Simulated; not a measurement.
**What do other settings change for generalised stacking fault on (110) of a KCl-RbCl solid solution (80 atoms)?**

The cell holds 80 atoms: 13 Rb, 40 Cl and 27 K. Cell: a = 7.339 Å, b = 10.379 Å, c = 26.113 Å, α = 90.0°, β = 86.0°, γ = 90.0°. It derives from KCl and RbCl. CsCl-type KCl lattice (a = 3.6697 Å, the value set for the mixture), cell with z along [110], 2 x 2 x 5 periods; the third cell vector is tilted by 0.500 of [001] and lengthened by 0.1 Å, so the cell holds one fault; displaced by a Gaussian of 0.01 Å; 13 of 40 K sites given to Rb at random (lattice constant by Vegard's rule between KCl and RbCl).

Geometry: as in the input.

Reference run: Kohn-Sham DFT, PBE, PAW (set soft_2), plane waves, cutoff 420 eV, k-mesh 2×1×1, fermi-dirac smearing of 0.025 eV.

```
r.m.s. force component                           : 0.2741 eV/Å
pressure                                         : 5.484 GPa
gap (highest filled to lowest empty level) : 5.502 eV
SCF cycles                                       : 7
time                                             : 43 s on 8 threads of Arm Neoverse V2, shared host
```

Q: Estimate how much each variant changes the results, and its time and memory.
- functional LDA
- functional RPBE
- k-mesh 3×2×2
- rPW86 exchange with PBE correlation+rVV10
- basis.ecutwfc = "800 eV"

Differences are against the plane-wave reference (Kohn-Sham DFT, PBE, PAW (set soft_2), plane waves), whose r.m.s. force component is 0.274 eV/Å. Energies are set beside the reference only for runs with its functional, potentials and electron count. Times are for 8 threads of Arm Neoverse V2, shared host. The reference's time includes grids, which some other runs skip.

```csv
run,"Δ force, r.m.s. (meV/Å)",share of r.m.s. force (%),Δ energy (meV/atom),Δ pressure (GPa),Δ gap (eV),cycles,time,host memory (GiB)
reference,-,-,-,-,-,7,43 s,6.8
functional LDA,22.0,8.01,-,-4.40,-0.448,7,40 s,6.6
functional RPBE,6.22,2.27,-,2.43,0.328,7,41 s,6.8
k-mesh 3×2×2,0.807,0.294,-1.35,-0.0307,-0.0066,7,3.7 min,11
rPW86 exchange with PBE correlation+rVV10,19.6,7.15,-,-1.44,-0.309,7,46 s,7.5
basis.ecutwfc = "800 eV",0.02,0.0073,-0.101,-7.0e-4,-3.0e-4,7,1.9 min,11
```

Among the changes of functional, dispersion, potentials or spin set against this reference, functional LDA moves the forces most, by 22 meV/Å r.m.s. (8.0 %). Among numerical settings the force difference runs from 0.02 meV/Å (basis.ecutwfc = "800 eV") to 0.81 meV/Å (k-mesh 3×2×2). 

[Logs are printed without paths, hosts, clocks, repeated set-up lines and the standing remarks that a program may print on its own settings, such as how far it seeks lower states.]

[Hosts, paths, dates, database ids (printed as entryN), source tags and the programs' standing remarks are cut or masked in the printed files.]
